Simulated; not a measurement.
# What other settings do to the phonons of PbC (model cell, started as wurtzite), part 2 of 2

Wanted: the effect of changed and faulty phonon settings on PbC (model cell, started as wurtzite).

DFT PBEsol, scalar-relativistic, plane waves, PAW.

So far, lowest optical zone-centre mode (cm⁻¹): step 2 (linear response at the zone centre) 60.1; step 3 (phonons on a q mesh) 60.1; step 5 (test: Gaussian smearing 0.01 eV) 59.9.

The structure was built from a prototype and need not be the compound's stable phase.

**6. Test: listed wavevectors**

The change under test: listed wavevectors. Wavevectors can be solved one by one, with no interpolation.

Contents of input.yaml:

```yaml
crystal:
  lattice:
    - [3.7200962643, 0.0, 0.0]
    - [-1.8600481321, 3.2216978694, 0.0]
    - [0.0, 0.0, 6.096187672]
  atoms:
    - { symbol: Pb, position: [0.3333333333, 0.6666666667, -0.000285773] }
    - { symbol: Pb, position: [0.6666666667, 0.3333333333, 0.499714227] }
    - { symbol: C, position: [0.3333333333, 0.6666666667, 0.375285773] }
    - { symbol: C, position: [0.6666666667, 0.3333333333, 0.875285773] }
kpoints:
  mp_grid: { grid: [12, 12, 6] }
hamiltonian:
  xc: pbesol
scf:
  occupations: { method: methfessel_paxton, width: 0.15 }
output:
  eigenvalues: true
phonons:
  method: dfpt
  qpoints: [[0.5, 0, 0], [0.5, 0.5, 0], [0.25, 0, 0]]
```

Launch:

```
> dft run input.yaml --threads 4 --pin off --max-ram 7168MiB --backend cpu --events-out ev --progress --plain --runs-dir out
```

Numbers of over 12 decimals in the logs are rounded to 6 here.

Output:

```text
Engine: dft, aarch64-unknown-linux-gnu
Pseudopotentials: kind: paw
Pseudopotential: Pb, paw, valence charge 14, recommended cutoff 420 eV (normal), Pb.paw
Pseudopotential: C, paw, valence charge 4, recommended cutoff 420 eV (normal), C.paw
Functional definition: PBEsol
  exchange = pbesol_x
  correlation = pbesol_c
Crystal: 4 atoms, lattice volume = 73.063 Å³
Basis set: ecut = 420 eV, 1401 PW (Γ), exchange–correlation on 50×50×96 points (8 copies of the dense FFT grid, shifted against one another)
Bands: 22, of which v1, the nominal top of the filled ones, is band 18 counted from 1 (17 counted from 0)
Symmetry: 12 space group operations
k-points: 76 of 864 (time reversal used)
Non-local potential: Pb, projectors of the file, l = 0: 2, l = 1: 2, l = 2: 2, l = 3: 2
Non-local potential: C, projectors of the file, l = 0: 2, l = 1: 2, l = 2: 1
PAW form: soft (Blöchl's): semilocal exchange-correlation on the pseudo side does not see the compensation charge
PAW frozen core: Pb, regenerated for the run's functional, and the local potential with it (the file was generated under x = pbe(κ = 0.804, μ = 0.219515), c = pbe(β = 0.066725))
PAW frozen core: C, regenerated for the run's functional, and the local potential with it (the file was generated under x = pbe(κ = 0.804, μ = 0.219515), c = pbe(β = 0.066725))
PAW one-centre angular grid: Pb, 590 points (default); XC on 64 Gauss nodes
PAW one-centre angular grid: C, 110 points (default); XC on 64 Gauss nodes
Initial density: superposition of atomic densities (neutral atoms: chi_scale 0, normalization atom), corrected by the library's trained network
Initial wavefunctions: pseudopotential atomic-orbital guess
Functional: x = pbesol(κ = 0.804, μ = 0.123457), c = pbesol(β = 0.046)
SCF iter   1: F=—  HF=-23997.414113 eV  |F-HF|=—  |Δ(HF+E_count)|=         —  Δρ=8.76e-3  dr2=7.28e-2  ethr=1.77e-3  ⟨swp⟩=6.0  Hψ=8459  notcnv=0
preconditioner: auto → Resta (q_TF=auto, 2.425 Å⁻¹)  ε∞=4.0  [insulator: Δε(μ)=0.166 eV  Ē_g=15.006 eV  σ=0.150 eV  W_gap=0.54  n_scr=22 (ndim 8)  ℏωp=26.1 eV  f_vac=0.008  D(μ)=0.08/eV (n_scr^D=0)  ε∞_Penn≈4.0]
SCF iter   2: F=—  HF=-23997.393658 eV  |F-HF|=—  |Δ(HF+E_count)|=   2.05e-2  S|Δr|=    0.00e0  Δρ=2.03e-3  dr2=2.87e-3  ethr=2.02e-4  ⟨swp⟩=2.0  Hψ=2621  notcnv=0
SCF iter   3: F=—  HF=-23997.393257 eV  |F-HF|=—  |Δ(HF+E_count)|=   4.01e-4  S|Δr|=    0.00e0  Δρ=8.38e-4  dr2=5.27e-4  ethr=7.96e-6  ⟨swp⟩=3.0  Hψ=3167  notcnv=0
SCF iter   4: F=—  HF=-23997.393307 eV  |F-HF|=—  |Δ(HF+E_count)|=   5.03e-5  S|Δr|=    0.00e0  Δρ=2.34e-4  dr2=3.97e-5  ethr=1.46e-6  ⟨swp⟩=2.6  Hψ=3095  notcnv=0
SCF iter   5: F=—  HF=-23997.393325 eV  |F-HF|=—  |Δ(HF+E_count)|=   1.76e-5  S|Δr|=    0.00e0  Δρ=3.58e-5  dr2=9.62e-7  ethr=1.10e-7  ⟨swp⟩=3.0  Hψ=3037  notcnv=0
SCF iter   6: F=—  HF=-23997.393323 eV  |F-HF|=—  |Δ(HF+E_count)|=   2.14e-6  S|Δr|=    0.00e0  Δρ=7.14e-6  dr2=3.03e-8  ethr=2.67e-9  ⟨swp⟩=2.8  Hψ=3301  notcnv=0
SCF iter   7: F=—  HF=-23997.393323 eV  |F-HF|=—  |Δ(HF+E_count)|=   3.21e-8  S|Δr|=    0.00e0  Δρ=1.12e-6  dr2=1.21e-9  ethr=8.42e-11  ⟨swp⟩=3.0  Hψ=3282  notcnv=0
SCF iter   8: F=—  HF=-23997.393323 eV  |F-HF|=—  |Δ(HF+E_count)|=   2.24e-9  S|Δr|=    0.00e0  Δρ=2.98e-7  dr2=7.15e-11  ethr=3.36e-12  ⟨swp⟩=2.0  Hψ=2295  notcnv=0
SCF iter   9: F=-23997.393323 eV  HF=-23997.393323 eV  |F-HF|=0.00e0  |Δ(HF+E_count)|=  5.46e-11  S|Δr|=    0.00e0  Δρ=5.77e-8  dr2=1.99e-12  ethr=1.00e-12  ⟨swp⟩=9.0  Hψ=10270  notcnv=0
SCF 1 converged in 9 iterations: F = -23997.393323 eV  dr2 = 1.99e-12
[...]
NSCF: frozen V_eff on 76 k-points
NSCF: frozen V_eff on 242 k-points
DFPT response loops at q = (0, 0, 0) (fractional): preconditioner auto → Kerker (q_TF=auto, 2.425 Å⁻¹) (partly filled bands, converged f_vac=0.009); β = 1.00, the filter's whole step (`scf.mixing.beta` (0.50) is not read by the response loops under this deck's `scf.mixing.preconditioner`; to damp them name `kerker` or `kerker_dos`, under which they read `scf.mixing.beta`, and type it under 1.00, their step now; both keys bind the ground state too); Broyden in place of MSR1
NSCF: frozen V_eff on 872 k-points
DFPT response loops at q = (0.5, 0, 0) (fractional): mixed as the last ones told, above
NSCF: frozen V_eff on 872 k-points
DFPT response loops at q = (0.5, 0.5, 0) (fractional): mixed as the last ones told, above
NSCF: frozen V_eff on 1728 k-points
DFPT response loops at q = (0.25, 0, 0) (fractional): mixed as the last ones told, above
```

Elapsed: 13 min, on 4 threads of Arm Neoverse N1, shared host; peak memory 3.2 GiB.

The run was cut off at the time limit after its SCF cycle had converged; no result of it is taken.

The program's message: “Warning: RAYON”

**7. Outcome**

```json
{
  "highest optical mode at the zone centre (no LO-TO term), base": "546 cm⁻¹",
  "lowest optical zone-centre mode, base": "60.1 cm⁻¹",
  "highest optical mode at the zone centre (no LO-TO term), Gaussian smearing 0.01 eV": "546 cm⁻¹",
  "lowest optical zone-centre mode, Gaussian smearing 0.01 eV": "59.9 cm⁻¹"
}
```

What this shows: With finite displacements in the unit cell alone the run was refused at the start: finite displacements without a supercell. With Gaussian smearing 0.01 eV the modes on the same q mesh, paired by rank, move by up to 4.5 cm⁻¹. With listed wavevectors the run was stopped at its time limit after 773 s, which says nothing on the setting. The q mesh is too sparse to interpolate, so only the solved wavevectors are given. With no gap, or one that is small against the smearing, the frequencies hang on the k mesh and the smearing, most of all near Kohn anomalies. Spin-orbit coupling is left out, which can matter for the heavy elements here. The starting cell was built on a prototype and not taken from a measurement, so the phase need not exist. These are harmonic frequencies at zero temperature: anharmonic shifts, linewidths and thermal expansion are left out.

[Logs are printed without paths, hosts, clocks, repeated set-up lines and the standing remarks that a program may print on its own settings, such as how far it seeks lower states.]

[Hosts, paths, dates, database ids (printed as entryN), source tags and the programs' standing remarks are cut or masked in the printed files.]
